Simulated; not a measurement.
# Photoemission of Ge(111) with CH3, part 4 of 4

Wanted: the XPS lines and the band structure of Ge(111) with CH3.

DFT, PBE, plane-wave PAW, default files, scalar-relativistic.

So far, gap on the k-mesh (eV): step 2 (relaxing the atoms) 0.563; step 3 (bands by layer) 0.563.

## Step 4: Z+1 stand-in on atom 17

System of this step: Ge23AsH16C4. The cell holds 44 atoms: 16 H, 4 C, 1 As and 23 Ge. Its edges and angles: a = 8.004 Å, b = 8.004 Å, c = 25.173 Å, α = 90.0°, β = 90.0°, γ = 60.0°. It derives from Ge. Regions: ad, 16 atoms (4 C and 12 H); L1, 4 atoms (1 As and 3 Ge); L2, 4 atoms (4 Ge); L3, 4 atoms (4 Ge); mid, 4 atoms (4 Ge); rest, 12 atoms (8 Ge and 4 H). Vacuum lies along c.

An atom with a screened core hole acts much like the next element, so total energies with that element on different sites give core-level shifts.

Input file input.yaml:

```yaml
crystal:
  lattice:
    - [8.004448763, 0.0, 0.0]
    - [4.0022243815, 6.9320559721, 0.0]
    - [0.0, 0.0, 25.1725556781]
  atoms:
    - { symbol: H, position: [0.1140966285, 0.025483471, 0.7295751041] }
    - { symbol: H, position: [0.8606788451, 0.1139999205, 0.7296102065] }
    - { symbol: H, position: [0.0255780488, 0.8605795025, 0.729596276] }
    - { symbol: H, position: [0.6140966285, 0.025483471, 0.7295751041] }
    - { symbol: H, position: [0.3606788451, 0.1139999205, 0.7296102065] }
    - { symbol: H, position: [0.5255780488, 0.8605795025, 0.729596276] }
    - { symbol: H, position: [0.1140966285, 0.525483471, 0.7295751041] }
    - { symbol: H, position: [0.8606788451, 0.6139999205, 0.7296102065] }
    - { symbol: H, position: [0.0255780488, 0.3605795025, 0.729596276] }
    - { symbol: H, position: [0.6140966285, 0.525483471, 0.7295751041] }
    - { symbol: H, position: [0.3606788451, 0.6139999205, 0.7296102065] }
    - { symbol: H, position: [0.5255780488, 0.3605795025, 0.729596276] }
    - { symbol: C, position: [9.47221e-05, 2.50997e-05, 0.7146841056] }
    - { symbol: C, position: [0.5000947221, 2.50997e-05, 0.7146841056] }
    - { symbol: C, position: [9.47221e-05, 0.5000250997, 0.7146841056] }
    - { symbol: C, position: [0.5000947221, 0.5000250997, 0.7146841056] }
    - { symbol: As, position: [5.83107e-05, 1.82105e-05, 0.6350755596] }
    - { symbol: Ge, position: [0.5000583107, 1.82105e-05, 0.6350755596] }
    - { symbol: Ge, position: [5.83107e-05, 0.5000182105, 0.6350755596] }
    - { symbol: Ge, position: [0.5000583107, 0.5000182105, 0.6350755596] }
    - { symbol: Ge, position: [0.8333861638, 0.3333513703, 0.6019370874] }
    - { symbol: Ge, position: [0.3333861638, 0.3333513703, 0.6019370874] }
    - { symbol: Ge, position: [0.8333861638, 0.8333513703, 0.6019370874] }
    - { symbol: Ge, position: [0.3333861638, 0.8333513703, 0.6019370874] }
    - { symbol: Ge, position: [0.8333728292, 0.333337369, 0.5038108473] }
    - { symbol: Ge, position: [0.3333728292, 0.333337369, 0.5038108473] }
    - { symbol: Ge, position: [0.8333728292, 0.833337369, 0.5038108473] }
    - { symbol: Ge, position: [0.3333728292, 0.833337369, 0.5038108473] }
    - { symbol: Ge, position: [0.1667013291, 0.1666703867, 0.4702161334] }
    - { symbol: Ge, position: [0.6667013291, 0.1666703867, 0.4702161334] }
    - { symbol: Ge, position: [0.1667013291, 0.6666703867, 0.4702161334] }
    - { symbol: Ge, position: [0.6667013291, 0.6666703867, 0.4702161334] }
    - { symbol: Ge, position: [0.166666667, 0.166666667, 0.37210964] }
    - { symbol: Ge, position: [0.666666667, 0.166666667, 0.37210964] }
    - { symbol: Ge, position: [0.166666667, 0.666666667, 0.37210964] }
    - { symbol: Ge, position: [0.666666667, 0.666666667, 0.37210964] }
    - { symbol: Ge, position: [0.0, 0.0, 0.33965562] }
    - { symbol: Ge, position: [0.5, 0.0, 0.33965562] }
    - { symbol: Ge, position: [0.0, 0.5, 0.33965562] }
    - { symbol: Ge, position: [0.5, 0.5, 0.33965562] }
    - { symbol: H, position: [0.0, 0.0, 0.278080624] }
    - { symbol: H, position: [0.5, 0.0, 0.278080624] }
    - { symbol: H, position: [0.0, 0.5, 0.278080624] }
    - { symbol: H, position: [0.5, 0.5, 0.278080624] }
kpoints:
  mp_grid: { grid: [3, 3, 1] }
scf:
  occupations: { method: fermi_dirac, width: 0.02 }
  n_extra_bands: 32
hamiltonian:
  xc: pbe
  pseudopotentials: { kind: paw }
output:
  forces: true
  write_potential: true
  volumetric_format: []
efield:
  axis: 3
  dipole_correction: true
```

Run with:

```console
$ dft run input.yaml --threads 8 --pin off --max-ram 22528MiB --backend cpu --events-out ev --progress --plain --runs-dir out
```

Numbers of over 12 decimals in the logs are rounded to 6 here.

The program printed:

```text
[...]
Crystal: 44 atoms, lattice volume = 1396.757 Å³
Basis set: ecut = 420 eV, 27271 PW (Γ), exchange–correlation on 108×108×360 points (8 copies of the dense FFT grid, shifted against one another)
Bands: 217, of which v1, the nominal top of the filled ones, is band 185 counted from 1 (184 counted from 0)
Symmetry: 1 space group operations
[...]
k-points: 5 of 9 (time reversal used)
[...]
SCF iter   1: F=—  HF=-104898.219368 eV  |F-HF|=—  |Δ(HF+E_count)|=         —  Δρ=2.11e-3  dr2=3.77e-1  ethr=1.77e-3  p=0.349 e·Å  D=4.52e-2 V/Å  ΔV_dip=-1.14 eV  dr2_dipole=2.97e-2  V_vac-E_F(+/−)=2.72/3.85 eV  ⟨swp⟩=6.0  Hψ=3997  notcnv=0  defer=43
[...]
SCF iter  15: F=-104898.173060 eV  HF=-104898.173060 eV  |F-HF|=1.44e-8  |Δ(HF+E_count)|=   2.33e-7  Δρ=1.30e-6  dr2=4.93e-8  ethr=2.71e-11  p=0.344 e·Å  D=4.46e-2 V/Å  ΔV_dip=-1.12 eV  dr2_dipole=4.24e-9  V_vac-E_F(+/−)=2.49/3.61 eV  ⟨swp⟩=17.4  Hψ=7931  notcnv=0
SCF 1 converged in 15 iterations: F = -104898.173060 eV  dr2 = 4.93e-8
[...]
SCF converged after 15 iterations
Free energy (F): -104898.173060 eV
[...]
Internal energy: -104898.153060 eV  (E = F + TS)
E sigma→0 (E₀):  -104898.163060 eV
Entropy (-TS):   -0.019999 eV (-0.455 meV/atom)
Fermi energy:    2.255402 eV
Dipole field:    D = 0.044597 V/Å  (p = 0.344242 e·Å, saw-weighted, corrected)
Work function:   Φ+ = 2.4864 eV   Φ− = 3.6090 eV
[...]
--- Forces (eV/Å), atoms counted from 1 ---
  atom   1  H      0.01761114    -0.00705450    -0.10578147
  atom   2  H     -0.00278382     0.01859332    -0.10731385
  atom   3  H     -0.01462681    -0.01173780    -0.10644287
  atom   4  H     -0.00366347     0.00492361     0.01132018
  atom   5  H      0.00942626     0.02123205     0.00640975
  atom   6  H      0.00389427    -0.01184652     0.00873853
  atom   7  H      0.01396916    -0.01892287     0.00774595
  atom   8  H     -0.01204762     0.00259493     0.00789479
  atom   9  H      0.00648711     0.00076954     0.01082386
  atom  10  H      0.00856110     0.00899950     0.00925117
  atom  11  H     -0.00239519    -0.00595337     0.00998039
  atom  12  H     -0.02298273    -0.00257756     0.00724058
  atom  13  C      0.00031602    -0.00006827     0.20813842
  atom  14  C     -0.02092406    -0.02315016     0.03635255
  atom  15  C     -0.00966428     0.02948422     0.03635432
  atom  16  C      0.03033042    -0.00654679     0.03632441
  atom  17  As    -0.00093836     0.00016360     0.15573460
  atom  18  Ge     0.00155481     0.09723264     0.02562354
  atom  19  Ge     0.08208068    -0.05017123     0.02568406
  atom  20  Ge    -0.08608445    -0.04624981     0.02571665
  atom  21  Ge    -0.00348925     0.61393941    -0.04450371
  atom  22  Ge     0.00021043    -0.00013661    -0.00052187
  atom  23  Ge    -0.52969524    -0.31042481    -0.04456027
  atom  24  Ge     0.53415974    -0.30342129    -0.04447771
  atom  25  Ge    -0.00010194    -0.12359540    -0.14874809
  atom  26  Ge    -0.00016251     0.00010398    -0.10220614
  atom  27  Ge     0.10680709     0.06196165    -0.14867297
  atom  28  Ge    -0.10733907     0.06181057    -0.14873705
  atom  29  Ge     0.02454066     0.01421492     0.11111738
  atom  30  Ge    -0.02444995     0.01398806     0.11108456
  atom  31  Ge     0.00020619    -0.02830396     0.11107422
  atom  32  Ge     0.00016048     0.00001319     0.25404159
  atom  33  Ge    -0.00276521    -0.00178936    -0.11199708
  atom  34  Ge     0.00341129    -0.00166705    -0.11198839
  atom  35  Ge     0.00025632     0.00359711    -0.11198608
  atom  36  Ge     0.00018602    -0.00000892    -0.17678434
  atom  37  Ge    -0.00011825    -0.00002001     0.18318828
  atom  38  Ge    -0.00012339     0.01254960     0.16850490
  atom  39  Ge     0.01082392    -0.00621212     0.16850506
  atom  40  Ge    -0.01094594    -0.00632557     0.16843896
  atom  41  H      0.00009500     0.00001440    -0.08745601
  atom  42  H      0.00009061     0.01033734    -0.10102222
  atom  43  H      0.00901459    -0.00517828    -0.10102378
  atom  44  H     -0.00889135    -0.00516047    -0.10106003
  max |Σ_I F_I| component: 4.77e-6 eV/Å
--- Band table (eV; the first three rows and the last of 5) ---
  k-point 0: bands = [... 181 lower, 0.8235, 1.4164, 1.4164, 1.4452, 2.1137, 2.2933, 2.3562, 2.3563, ... 28 higher]
  k-point 1: bands = [... 181 lower, 0.2069, 0.3658, 0.9609, 2.2641, 2.6806, 2.9450, 3.1080, 3.2059, ... 28 higher]
  k-point 2: bands = [... 181 lower, 0.2069, 0.3659, 0.9610, 2.2641, 2.6806, 2.9451, 3.1080, 3.2059, ... 28 higher]
  k-point 4: bands = [... 181 lower, 0.0234, 0.0319, 0.0907, 3.2777, 3.3356, 3.6636, 3.7451, 3.7759, ... 28 higher]
```

The job ended after 53 s (8 threads of Arm Neoverse V2, shared host; peak memory 6 GiB).

Numbers from this step:

```yaml
free_energy: -104898.1731 eV
energy_at_zero_smearing: -104898.1631 eV
smearing_term_ts: 0.02000 eV
fermi_energy: 2.255 eV
symmetry_operations: 1
```

## Step 5: Z+1 stand-in on atom 20

System of this step: Ge23AsH16C4. The cell holds 44 atoms: 16 H, 4 C, 23 Ge and 1 As. Its edges and angles: a = 8.004 Å, b = 8.004 Å, c = 25.173 Å, α = 90.0°, β = 90.0°, γ = 60.0°. It derives from Ge. Regions: ad, 16 atoms (4 C and 12 H); L1, 4 atoms (3 Ge and 1 As); L2, 4 atoms (4 Ge); L3, 4 atoms (4 Ge); mid, 4 atoms (4 Ge); rest, 12 atoms (8 Ge and 4 H). Vacuum lies along c.

The same swap on atom 20.

input.yaml, as its differences from that of step 4:

```diff
@@ -22,6 +22,6 @@
     - { symbol: C, position: [0.5000947221, 0.5000250997, 0.7146841056] }
-    - { symbol: As, position: [5.83107e-05, 1.82105e-05, 0.6350755596] }
+    - { symbol: Ge, position: [5.83107e-05, 1.82105e-05, 0.6350755596] }
     - { symbol: Ge, position: [0.5000583107, 1.82105e-05, 0.6350755596] }
     - { symbol: Ge, position: [5.83107e-05, 0.5000182105, 0.6350755596] }
-    - { symbol: Ge, position: [0.5000583107, 0.5000182105, 0.6350755596] }
+    - { symbol: As, position: [0.5000583107, 0.5000182105, 0.6350755596] }
     - { symbol: Ge, position: [0.8333861638, 0.3333513703, 0.6019370874] }
```

The program printed:

```text
[...]
Crystal: 44 atoms, lattice volume = 1396.757 Å³
Basis set: ecut = 420 eV, 27271 PW (Γ), exchange–correlation on 108×108×360 points (8 copies of the dense FFT grid, shifted against one another)
Bands: 217, of which v1, the nominal top of the filled ones, is band 185 counted from 1 (184 counted from 0)
Symmetry: 1 space group operations
[...]
k-point 0: bands = [... 181 lower, 0.8235, 1.4164, 1.4164, 1.4452, 2.1137, 2.2933, 2.3562, 2.3563, ... 28 higher]
  k-point 1: bands = [... 181 lower, 0.2069, 0.3658, 0.9609, 2.2641, 2.6806, 2.9450, 3.1080, 3.2059, ... 28 higher]
  k-point 2: bands = [... 181 lower, 0.2069, 0.3659, 0.9610, 2.2641, 2.6806, 2.9451, 3.1080, 3.2059, ... 28 higher]
  k-point 4: bands = [... 181 lower, 0.0234, 0.0319, 0.0907, 3.2777, 3.3357, 3.6636, 3.7451, 3.7759, ... 28 higher]
[key lines of the parts left out:]
SCF converged after 15 iterations
Free energy (F): -104898.173060 eV
Fermi energy:    2.255403 eV
Dipole field:    D = 0.044598 V/Å  (p = 0.344247 e·Å, saw-weighted, corrected)
Work function:   Φ+ = 2.4864 eV   Φ− = 3.6090 eV
```

Run time: 53 s. Hardware: 8 threads; peak memory 6 GiB.

## Step 6: Z+1 stand-in on atom 21

System of this step: Ge23AsH16C4. The cell holds 44 atoms: 16 H, 4 C, 23 Ge and 1 As. Its edges and angles: a = 8.004 Å, b = 8.004 Å, c = 25.173 Å, α = 90.0°, β = 90.0°, γ = 60.0°. It derives from Ge. Regions: ad, 16 atoms (4 C and 12 H); L1, 4 atoms (4 Ge); L2, 4 atoms (1 As and 3 Ge); L3, 4 atoms (4 Ge); mid, 4 atoms (4 Ge); rest, 12 atoms (8 Ge and 4 H). Vacuum lies along c.

The same swap on atom 21.

input.yaml, as its differences from that of step 5:

```diff
@@ -25,4 +25,4 @@
     - { symbol: Ge, position: [5.83107e-05, 0.5000182105, 0.6350755596] }
-    - { symbol: As, position: [0.5000583107, 0.5000182105, 0.6350755596] }
-    - { symbol: Ge, position: [0.8333861638, 0.3333513703, 0.6019370874] }
+    - { symbol: Ge, position: [0.5000583107, 0.5000182105, 0.6350755596] }
+    - { symbol: As, position: [0.8333861638, 0.3333513703, 0.6019370874] }
     - { symbol: Ge, position: [0.3333861638, 0.3333513703, 0.6019370874] }
```

The program printed:

```text
[...]
Crystal: 44 atoms, lattice volume = 1396.757 Å³
Basis set: ecut = 420 eV, 27271 PW (Γ), exchange–correlation on 108×108×360 points (8 copies of the dense FFT grid, shifted against one another)
Bands: 217, of which v1, the nominal top of the filled ones, is band 185 counted from 1 (184 counted from 0)
Symmetry: 1 space group operations
[...]
k-point 0: bands = [... 181 lower, 0.7953, 1.3924, 1.3924, 1.4327, 2.0637, 2.2543, 2.3185, 2.3186, ... 28 higher]
  k-point 1: bands = [... 181 lower, 0.1773, 0.3244, 0.9285, 2.2683, 2.6062, 2.9021, 2.9891, 3.1904, ... 28 higher]
  k-point 2: bands = [... 181 lower, 0.1774, 0.3245, 0.9285, 2.2684, 2.6062, 2.9021, 2.9891, 3.1904, ... 28 higher]
  k-point 4: bands = [... 181 lower, -0.1065, 0.0336, 0.0679, 3.0433, 3.5260, 3.6857, 3.7045, 3.7111, ... 28 higher]
[key lines of the parts left out:]
SCF converged after 14 iterations
Free energy (F): -104898.333186 eV
Fermi energy:    2.253372 eV
Dipole field:    D = 0.040494 V/Å  (p = 0.312572 e·Å, saw-weighted, corrected)
Work function:   Φ+ = 2.5700 eV   Φ− = 3.5894 eV
```

The job ended after 53 s (8 threads; peak memory 6 GiB).

Numbers from this step:

- free energy: -104898.3332 eV
- energy at zero smearing: -104898.3224 eV
- smearing term TS: 0.02154 eV
- Fermi energy: 2.253 eV

## Step 7: Z+1 stand-in on atom 29

System of this step: Ge23AsH16C4. The cell holds 44 atoms: 16 H, 4 C, 23 Ge and 1 As. Its edges and angles: a = 8.004 Å, b = 8.004 Å, c = 25.173 Å, α = 90.0°, β = 90.0°, γ = 60.0°. It derives from Ge. Regions: ad, 16 atoms (4 C and 12 H); L1, 4 atoms (4 Ge); L2, 4 atoms (4 Ge); L3, 4 atoms (4 Ge); mid, 4 atoms (1 As and 3 Ge); rest, 12 atoms (8 Ge and 4 H). Vacuum lies along c.

The same swap on atom 29.

input.yaml, as its differences from that of step 6:

```diff
@@ -26,3 +26,3 @@
     - { symbol: Ge, position: [0.5000583107, 0.5000182105, 0.6350755596] }
-    - { symbol: As, position: [0.8333861638, 0.3333513703, 0.6019370874] }
+    - { symbol: Ge, position: [0.8333861638, 0.3333513703, 0.6019370874] }
     - { symbol: Ge, position: [0.3333861638, 0.3333513703, 0.6019370874] }
@@ -34,3 +34,3 @@
     - { symbol: Ge, position: [0.3333728292, 0.833337369, 0.5038108473] }
-    - { symbol: Ge, position: [0.1667013291, 0.1666703867, 0.4702161334] }
+    - { symbol: As, position: [0.1667013291, 0.1666703867, 0.4702161334] }
     - { symbol: Ge, position: [0.6667013291, 0.1666703867, 0.4702161334] }
```

The program printed:

```text
[...]
Crystal: 44 atoms, lattice volume = 1396.757 Å³
Basis set: ecut = 420 eV, 27271 PW (Γ), exchange–correlation on 108×108×360 points (8 copies of the dense FFT grid, shifted against one another)
Bands: 217, of which v1, the nominal top of the filled ones, is band 185 counted from 1 (184 counted from 0)
Symmetry: 1 space group operations
[...]
k-point 0: bands = [... 181 lower, 0.8731, 1.2794, 1.2794, 1.3999, 2.0353, 2.2474, 2.3272, 2.3597, ... 28 higher]
  k-point 1: bands = [... 181 lower, 0.1226, 0.3606, 0.8253, 2.2015, 2.5871, 2.8616, 3.0632, 3.1495, ... 28 higher]
  k-point 2: bands = [... 181 lower, 0.1226, 0.3606, 0.8253, 2.2015, 2.5871, 2.8616, 3.0633, 3.1495, ... 28 higher]
  k-point 4: bands = [... 181 lower, -0.1202, 0.0011, 0.0168, 3.0749, 3.2206, 3.5794, 3.6862, 3.7258, ... 28 higher]
[key lines of the parts left out:]
SCF converged after 15 iterations
Free energy (F): -104898.344693 eV
Fermi energy:    2.193915 eV
Dipole field:    D = 0.027503 V/Å  (p = 0.212297 e·Å, saw-weighted, corrected)
Work function:   Φ+ = 2.8055 eV   Φ− = 3.4978 eV
```

Elapsed: 53 s, on 8 threads; peak memory 6 GiB.

Numbers from this step:

- free energy: -104898.3447 eV
- energy at zero smearing: -104898.3351 eV
- smearing term TS: 0.01915 eV
- Fermi energy: 2.194 eV

## Step 8: Shifts from the Z+1 runs

An atom with a screened core hole acts like the next element, so the difference of two such total energies is the shift between the two sites; positive is more bound. Shifts count from the last listed atom of each element.

```
atom   region  replaced by  shell meant  free energy (eV)  shift (eV)
Ge17  layer 1           As           3d       -104898.173       +0.17
Ge20  layer 1           As           3d       -104898.173       +0.17
Ge21  layer 2           As           3d       -104898.333       +0.01
Ge29   middle           As           3d       -104898.345       +0.00
```

The stand-in's nearest image is 8.0 Å away. The method gives no absolute levels and the same shift for every shell of an atom. Sites with equal energies can be equivalent by symmetry.

## Step 9: Results

```json
{"ionisation potential": "3.57 eV (upper face; lower face 4.30 eV)", "electron affinity (Kohn–Sham)": "3.00 eV (slab's lowest empty level against the upper vacuum)", "Ge core shifts among the listed atoms, from the last listed one": "+0.00 to +0.17 eV"}
```

What this shows: The valence top of Ge(111) with CH3 lies 3.57 eV (upper face; lower face 4.30 eV) below the vacuum and the lowest empty level 3.00 eV below the vacuum of the upper face. No level with weight over 0.3 between −3.0 and 3.0 eV at the labelled points has over 60 % of its weight in the top region and under 6 % in the middle, the test used here for a surface state; levels near these limits can still be surface states of a thicker slab. The upper face's value lies 0.73 eV below that of the hydrogen-covered lower face; the difference is the dipole step of the groups. Core shifts by the Z+1 route: Ge +0.00 to +0.17 eV. Among the sites run, the most bound Ge 3d level is that of Ge20 (layer 1), tied with Ge17, bonded to 3 Ge and 1 C; the least bound, 0.17 eV shallower, that of Ge29 (middle), bonded to 4 Ge. With the next element in place the extra electron enters the lowest empty band of the cell, and its attraction to the stand-in enters the order. At 21.2 eV the valence spectrum has its highest listed peaks within 10.8 eV at 3.8 eV (C 2p) and 6.0 eV (C 2p). At 1486.7 eV the valence spectrum has its highest listed peaks within 13 eV at 2.1 eV (Ge 4p), 3.8 eV (Ge 4p), 7.4 eV (Ge 4s) and 10.1 eV (Ge 4s), and the deeper Ge 3d line at 24.5 eV is higher still (without the spin–orbit splitting that a measurement shows). The shell named is the one with most of the intensity, cross sections included, not always the one with most states there. In the main run, from 1486.7 eV towards hard X-rays the Ge 4s share grows by 51 points, as its cross section falls more slowly with photon energy than those of the shells it gains on. Semilocal functionals put filled localised shells such as Ge 3d too near the top of the filled states. The spectra rest on a 3×3×1 mesh, so closely spaced maxima can be ripples of the mesh. The slab's own atoms span 7.4 Å, so bulk bands appear as a few quantum-well levels, and states of the two faces can mix. The affinity uses the Kohn–Sham gap, which is too small, so the true affinity is lower and the true ionisation potential usually higher.

[Logs are printed without paths, hosts, clocks, repeated set-up lines and the standing remarks that a program may print on its own settings, such as how far it seeks lower states.]

[Hosts, paths, dates, database ids (printed as entryN), source tags and the programs' standing remarks are cut or masked in the printed files.]

[Maps of the electrostatic potential energy from the program leave out the sawtooth potential of an applied field or a dipole correction, so their vacuum need not be flat; work functions include it.]
